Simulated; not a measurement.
```json
{"subject": "Gap series from Al(111) / 3.5 Å vacuum / Al(111)", "lattice_ang": [[2.8623, 0.0, 0.0], [-1.4312, 2.4789, 0.0], [0.0, 0.0, 64.2419]], "atoms": [["Al", 0.0, 0.0, 0.109], ["Al", 0.3333, 0.6667, 0.1453], ["Al", 0.6667, 0.3333, 0.1817], ["Al", 0.0, 0.0, 0.2181], ["Al", 0.3333, 0.6667, 0.2545], ["Al", 0.6667, 0.3333, 0.2909], ["Al", 0.0, 0.0, 0.3272], ["Al", 0.3333, 0.6667, 0.3636], ["Al", 0.6667, 0.3333, 0.4], ["Al", 0.0, 0.0, 0.4364], ["Al", 0.3333, 0.6667, 0.4728], ["Al", 0.0, 0.0, 0.5272], ["Al", 0.3333, 0.6667, 0.5636], ["Al", 0.6667, 0.3333, 0.6], ["Al", 0.0, 0.0, 0.6364], ["Al", 0.3333, 0.6667, 0.6728], ["Al", 0.6667, 0.3333, 0.7091], ["Al", 0.0, 0.0, 0.7455], ["Al", 0.3333, 0.6667, 0.7819], ["Al", 0.6667, 0.3333, 0.8183], ["Al", 0.0, 0.0, 0.8547], ["Al", 0.3333, 0.6667, 0.891]], "method": "plane-wave DFT, r2SCAN, PAW files; density and current solved under bias between two reservoirs (Landauer), atoms on ideal sites", "program": "unnamed code", "settings_of_one_run": "cutoff 500 eV, 8×8×1 k-mesh, Fermi-Dirac occupations, smearing width 0.1 eV, left face Al(111), right face Al(111), gap 3.5 A, plane to plane", "cost": "4 runs, 9.7 min in all on 8 threads of Arm Neoverse V2, shared host (the runs of this entry)", "notes": "The program’s warnings: xc potential rough in thin density. On every other k-point the current at 4.5 Å differs by up to 6.5 % (at 0.25 V), a sign, though no proof, that the mesh serves.", "results": {"i_v_at_0p25_v_gap_3p5_a": "0.5747 G0 per cell", "i_v_at_0p25_v_gap_4p5_a": "0.1477 G0 per cell", "i_v_at_0p25_v_gap_5p5_a": "0.02886 G0 per cell", "i_v_at_0p25_v_gap_6p5_a": "0.004399 G0 per cell", "decay_constant_beta_over_all_gaps": "1.63 Å⁻¹", "decay_constant_beta_between_the_two_widest_gaps": "1.88 Å⁻¹", "apparent_barrier_2beta_2_8m_from_the_widest_gaps": "3.37 eV"}}
```

[Logs are printed without paths, hosts, clocks, repeated set-up lines and the standing remarks that a program may print on its own settings, such as how far it seeks lower states.]

[Hosts, paths, dates, database ids (printed as entryN), source tags and the programs' standing remarks are cut or masked in the printed files.]
